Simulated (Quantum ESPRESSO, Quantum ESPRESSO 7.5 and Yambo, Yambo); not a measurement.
# In2O3 (R-3c): bands and cutoff in G0W0 with Yambo

Aim: raise bands and screening cutoff together for In2O3 (R-3c) and follow gap.

Main program and level: Quantum ESPRESSO 7.5 and Yambo 5.3.0; LDA and many-body steps on it, plane waves.

### Step 1. The structure

It takes space group R-3c (No. 167, trigonal). Conventional cell: a = 5.487 Å, b = 5.487 Å, c = 14.510 Å, α = 90.00°, β = 90.00°, γ = 120.00°. In has 6 O at 2.12 to 2.26 Å nearest. Nearest to O lie 4 In at 2.12 to 2.26 Å. Farther neighbours and most contacts between anions are not listed.

The cell and positions come from the Crystallography Open Database and are kept as given unless a step says otherwise. This is not the form that In2O3 usually takes at ambient conditions.

### Step 2. Empty states on the mesh, 4×4×4 mesh, 227 bands

This step: Quantum ESPRESSO 7.5; DFT, LDA, plane waves, norm-conserving pseudopotentials.

The sums over transitions need many empty states on a uniform mesh; this step solves for them.

The input, pw.in:

```
&control
  calculation = 'nscf'
  prefix = 'x'
  outdir = 'o'
  pseudo_dir = 'pseudo'
/
&system
  ibrav = 0
  nat = 10
  ntyp = 2
  ecutwfc = 80.0
  nbnd = 227
  force_symmorphic = .true.
/
&electrons
  conv_thr = 1e-9
  electron_maxstep = 80
  diago_full_acc = .true.
  diago_thr_init = 5e-6
/
ATOMIC_SPECIES
  In 114.82 In.upf
  O 15.999 O.upf
CELL_PARAMETERS angstrom
  2.7435000000 1.5839604635 4.8366666667
  -2.7435000000 1.5839604635 4.8366666667
  0.0000000000 -3.1679209270 4.8366666667
ATOMIC_POSITIONS crystal
  In 0.3573100000 0.3573100000 0.3573100000
  In 0.1426900000 0.1426900000 0.1426900000
  In 0.6426900000 0.6426900000 0.6426900000
  In 0.8573100000 0.8573100000 0.8573100000
  O 0.5480000000 0.9520000000 0.2500000000
  O 0.2500000000 0.5480000000 0.9520000000
  O 0.9520000000 0.2500000000 0.5480000000
  O 0.4520000000 0.0480000000 0.7500000000
  O 0.7500000000 0.4520000000 0.0480000000
  O 0.0480000000 0.7500000000 0.4520000000
K_POINTS automatic
  4 4 4 0 0 0
```

On the command line:

```sh
$ OMP_NUM_THREADS=1 mpirun -n 8 pw.x -nk 4 -in pw.in > pw.out
```

The log of the run:

```text
Program PWSCF v.7.5 starts

     This program is part of the open-source Quantum ESPRESSO suite
     for quantum simulation of materials; please cite
         "P. Giannozzi et al., J. Phys.:Condens. Matter 21 395502 (2009);
         "P. Giannozzi et al., J. Phys.:Condens. Matter 29 465901 (2017);
         "P. Giannozzi et al., J. Chem. Phys. 152 154105 (2020);
     in publications or presentations arising from this work. More details at

     Atomic positions and unit cell read from directory:
     o/x.save/

     Message from routine setup:
[...]
22.8630  22.8630  23.7257  23.7257  24.6509  24.6509  25.1283  25.1283
     [... 17 further rows ...]
    72.6335  72.6335  73.0205  73.0205  73.2809  73.2809  73.8887  73.8887
    74.3027  74.3027  74.9723

          k =-0.2634-0.1521 0.1992 ( 10292 PWs)   bands (ev):

     [... further k-points ...]

     highest occupied, lowest unoccupied level (ev):    10.7008   11.9064

     XML data file, pseudopotentials, collected wavefunctions

=------------------------------------------------------------------------------=
   JOB DONE.
=------------------------------------------------------------------------------=
```

The job ended after 65 s (8 MPI ranks of AMD EPYC 7R43, shared host; peak memory 1.4 GiB).

Numbers from this step:

```yaml
gap: 1.206 eV
k_of_the_valence_top: 0, 0, 0.25
k_of_the_conduction_bottom: 0, 0, 0
least_direct_gap: 1.254 eV
k_points_computed: 14
lowest_point_of_the_top_converged_band_above_the_valence_top: 63.2987 eV
```

On this mesh the gap is 1.206 eV.

The density comes from a self-consistent run that is not shown.

### Step 3. Conversion and set-up

This step: Yambo 5.3.0; conversion and set-up on LDA, plane waves, norm-conserving pseudopotentials.

The states are converted to the many-body program's format and the q mesh is built.

On the command line:

```sh
$ (cd o/x.save; p2y > p2y.log; mv SAVE ../..); yambo > setup.log
```

The log of the run:

```text
 Yambo, version 5.3.0

 [02] CORE Variables Setup
 =========================

  [02.01] Unit cells
  ==================

  Cell kind             :  Unknown
  Atoms in the cell     :  In  O
  number of In atoms    :   4
  number of O  atoms    :   6

  List of atomic masses
  Mass of In    :  114.8200
  Mass of O     :  15.99900

  List of atomic coordinates    : [cc]
  In1       : -0.12860E-15 -0.66283E-17   9.7974      order 1
  In2       : -0.15299E-16 -0.79019E-17   3.9125      order 2
  In3       : -0.17466E-15  0.66283E-17   17.623      order 3
[...]
Q [ 1]         [rlu]:  0.000000  0.000000  0.000000
 Q [ 2]         [rlu]:  0.24296E-16  0.24296E-16  0.25000
 Q [ 3]         [rlu]: -0.10915E-15 -0.10915E-15 -0.50000
[...]
Q [ 8]         [rlu]:  0.250000  0.250000  0.250000
 Q [ 9]         [rlu]:  0.250000  0.250000  0.500000
 Q [10]         [rlu]:  0.250000  0.250000 -0.250000
 Q [11]         [rlu]:  0.250000  0.500000  0.500000
 Q [12]         [rlu]:  0.250000  0.500000  0.750000
 Q [13]         [rlu]: -0.500000 -0.500000 -0.500000
 Q [14]         [rlu]: -0.25000      0.28042E-16 -0.50000

  [03.01] X indexes
  =================

   [03.01.01] Sigma indexes
   ========================

 [06] Game Over & Game summary
```

### Step 4. 80 bands, 40.8 eV

Now the one-shot GW correction: screening in the RPA, then the self-energy of the levels asked for.

This step: G0W0 on LDA, plane waves, norm-conserving pseudopotentials.

The input, gw1.in:

```
HF_and_locXC
gw0
dyson
ppa
em1d
rim_cut
RandQpts= 1000000
RandGvec= 1 RL
EXXRLvcs= 80 Ry
VXCRLvcs= 320 Ry
Chimod= "HARTREE"
% BndsRnXp
 1 | 80 |
%
NGsBlkXp= 3 Ry
% LongDrXp
 1 | 1 | 1 |
%
% GbndRnge
 1 | 80 |
%
DysSolver= "n"
ExtendOut
PPAPntXp= 27.21138 eV
% QPkrange
 2 | 2 | 59 | 62 |
 1 | 1 | 59 | 62 |
%
```

On the command line:

```sh
$ OMP_NUM_THREADS=2 mpirun -n 4 yambo -F gw1.in -J gw1 -C gw1 > gw1.log
```

The log of the run:

```text
 Yambo, version 5.3.0

 [02] CORE Variables Setup
 =========================

  [... cell, symmetries and grids as in the set-up ...]

  [02.05] Energies & Occupations
  ==============================

  [X] === General ===
  [X] Electronic Temperature                        :  0.000000  0.000000 [eV K]
  [X] Bosonic    Temperature                        :  0.000000  0.000000 [eV K]
  [X] Finite Temperature mode                       : no
  [X] El. density                                   :  0.95156E+24 [cm-3]
  [X] Fermi Level                                   :  10.70078 [eV]

  [X] === Gaps and Widths ===
  [X] Conduction Band Min                           :  1.205638 [eV]
  [X] Valence Band Max                              :  0.000000 [eV]
  [X] Filled Bands                                  :   60
  [X] Empty Bands                                   :   61  227
  [X] Direct Gap                                    :  1.253660 [eV]
  [X] Direct Gap localized at k                     :  1
  [X] Indirect Gap                                  :  1.205638 [eV]
  [X] Indirect Gap between kpts                     :  2  1
  [X] Last valence band width                       :  0.190263 [eV]
  [X] 1st conduction band width                     :  4.259408 [eV]

 [03] Transferred momenta grid and indexing
 ==========================================

 IBZ Q-points                                      :  14
 BZ  Q-points                                      :   64

 K/Q-points units:
 rlu = crystal or reduced units; cc = cartesian coordinates; iku = interal k-units

 Q [ 1]         [rlu]:  0.000000  0.000000  0.000000
 Q [ 2]         [rlu]:  0.24296E-16  0.24296E-16  0.25000
 Q [ 3]         [rlu]: -0.10915E-15 -0.10915E-15 -0.50000
 Q [ 4]         [rlu]:  0.66263E-16  0.25000      0.25000
 Q [ 5]         [rlu]: -0.28042E-16  0.25000      0.50000
 Q [ 6]         [rlu]: -0.39892E-16  0.25000     -0.25000
 Q [ 7]         [rlu]:  0.84487E-16 -0.50000     -0.50000
 Q [ 8]         [rlu]:  0.250000  0.250000  0.250000
 Q [ 9]         [rlu]:  0.250000  0.250000  0.500000
 Q [10]         [rlu]:  0.250000  0.250000 -0.250000
 Q [11]         [rlu]:  0.250000  0.500000  0.500000
 Q [12]         [rlu]:  0.250000  0.500000  0.750000
 Q [13]         [rlu]: -0.500000 -0.500000 -0.500000
 Q [14]         [rlu]: -0.25000      0.28042E-16 -0.50000

 [04] Coloumb potential Random Integration (RIM)
 ===============================================

  [04.01] RIM initialization
  ==========================

  * Diagonal components only detected *

  8 x (sBL volume)        :  0.036434 [a.u.]
  sBZ random points       :  1000000
  Points outside the sBZ  :   8000314
  RL volume               :  0.291472 [a.u.]
  Integrated volume       :  0.291460 [a.u.]

  [04.02] RIM integrals
  =====================

  Gamma point sphere radius             :  0.060134 [a.u.]
  Points outside the sphere             :   799512
  [Int_sBZ(q=0) 1/q^2]*(Vol_sBZ)^(-1/3) =:  7.759319
                                 should be <:  7.795600

  Summary of Coulomb integrals for non-metallic bands |Q|[au] RIM/Bare

  Q [1] 0.100000E-4 0.995346 * Q [8] 0.171860 1.046582
  Q [2] 0.184068 1.070796 * Q [4] 0.209108 1.064173
  Q [9] 0.288284 1.024432 * Q [6] 0.302981 1.027324
  Q [11] 0.335624 1.017352 * Q [13] 0.343720 1.012904
  Q [14] 0.348330 1.019107 * Q [5] 0.348330 1.019802
  Q [10] 0.354512 1.019762 * Q [3] 0.368136 1.017172
  Q [7] 0.418217 1.013003 * Q [12] 0.458193 1.009869

 [WARNING] [Xp] User bands 1-80 break level degeneracy

 [05] Dipoles
 ============

  [05.01] Setup: observables and procedures
  =========================================

  [WARNING] [x,Vnl] slows the Dipoles computation. To neglect it rename the ns.kb_pp file

 [06] Dynamic Dielectric Matrix (PPA)
 ====================================

 [WR./gw1//ndb.pp]---------------------------------------------------------------
  Brillouin Zone Q/K grids (IBZ/BZ)                :   14   64   14   64
  RL vectors                                       :  12255 [WF]
  Coulomb cutoff potential                         : none
  Electronic Temperature                           :  0.000000 [K]
  Bosonic    Temperature                           :  0.000000 [K]
  PPA    diel. fun.  energies                      : Slater exchange(X)+Perdew & Wang(C)
  wavefunctions                                    : Slater exchange(X)+Perdew & Wang(C)
  Global Gauge                                     : length
  X matrix size                                    :   71
  X band range                                     :    1   80
  X e/h energy range                               : -1.000000 -1.000000 [eV]
  X Time ordering                                  : R
  X Hxc Kernel                                     : HARTREE
  X Drude frequency                                :  0.000000  0.000000
  X poles                                          :  100.0000 [o/o]
  RL vectors in the sum                            :  12255
  [r,Vnl] included                                 : yes
  Field direction                                  :  0.577350E-5  0.577350E-5  0.577350E-5
  BZ energy Double Grid                            : no
  BZ energy DbGd points                            : 0
  BZ Q point size factor                           : -1.000000
  X Optical Averaged directions                    : none

 [07] Local Exchange-Correlation + Non-Local Fock
 ================================================

 [VXC] Plane waves :   82163
 [EXS] Plane waves :  10293

 QP @ state[ 1 ] K range:  1  2
 QP @ state[ 1 ] b range:   59   62

 [xc] Functional : Slater exchange(X)+Perdew & Wang(C)
 [xc] LIBXC used to calculate xc functional
  PP Number of Atomic Species                      :  2
  NLCC RL compoments                               :   82163
  PP Number of Atomic Species                      :  2
  NLCC RL compoments                               :   82163

 [xc] E_xc :  -85.95239 [Ha]
      E_xc :  -171.9048 [Ry]

  Local XC kind (lXC) : Slater exchange(X)+Perdew & Wang(C)
  Non-Local XC kind (nlXC) : Hartree-Fock

  Corrections @ K [1] :  [eV]
 <59|nlXC|59> = -25.97942 -0.57989E-17 <59|lXC|59> = -20.93322 -0.47204E-16
 <60|nlXC|60> = -25.97941  0.93719E-17 <60|lXC|60> = -20.93321  0.000000
 <61|nlXC|61> = -11.25851 -0.58010E-18 <61|lXC|61> = -15.06724  0.18882E-15
 <62|nlXC|62> = -8.379357 -0.31655E-18 <62|lXC|62> = -13.71212  0.000000

  Corrections @ K [2] :  [eV]
 <59|nlXC|59> = -25.40422  0.12451E-16 <59|lXC|59> = -20.06625  0.18882E-15
 <60|nlXC|60> = -25.57832 -0.98352E-17 <60|lXC|60> = -20.26664  0.000000
 <61|nlXC|61> = -13.24972  0.12537E-17 <61|lXC|61> = -16.80526  0.000000
 <62|nlXC|62> = -11.23643  0.29506E-18 <62|lXC|62> = -16.82033  0.000000

 [08] Dyson equation: Newton solver
 ==================================

  [08.01] G0W0 (W PPA)
  ====================

  [  GW  ] Bands range     :    1   80
  [GW/PPA] G damping       :  0.100000 [eV]

  QP @ state[ 1 ] K range:  1  2
  QP @ state[ 1 ] b range:   59   62

   Sc/G bands                                       :    1   80
   Sc/G damping                                     :  0.100000 ev
   Sc bands terminator                              : no
   Sx RL components                                 :  10293

   QP @ state[ 1 ] K range                          :  1  2
   QP @ state[ 1 ] b range                          :   59   62
   GF energies kind                                 : Slater exchange(X)+Perdew & Wang(C)
   GF WF`s kind                                     : Slater exchange(X)+Perdew & Wang(C)
   Xs energies kind                                 : Slater exchange(X)+Perdew & Wang(C)
   Xs WF`s kind                                     : Slater exchange(X)+Perdew & Wang(C)

 [11] Game Over & Game summary
```

Numbers from this step:

```
G0W0 gap on the points computed              : 3.202 eV
starting gap on the mesh                     : 1.206 eV
k of the valence top                         : 0, 0, 0.25
k of the conduction bottom                   : 0, 0, 0
least direct G0W0 gap on the computed points : 3.233 eV
Z at the valence top                         : 0.7666
Z at the conduction bottom                   : 0.8406
```

The gap on the mesh goes from 1.21 eV to 3.20 eV, a correction of +2.00 eV.

(Continued in part 2 of 2.)

[Paths, hosts, dates, memory and timing lines, banners, echoed tables and standing remarks are left out of the program output.]

[Logs are printed without paths, hosts, clocks, repeated set-up lines and the standing remarks that a program may print on its own settings, such as how far it seeks lower states.]

[Runs of the session that timed out or met a known fault of the program may be left out.]

[Hosts, paths, dates, database ids (printed as entryN), source tags and the programs' standing remarks are cut or masked in the printed files.]
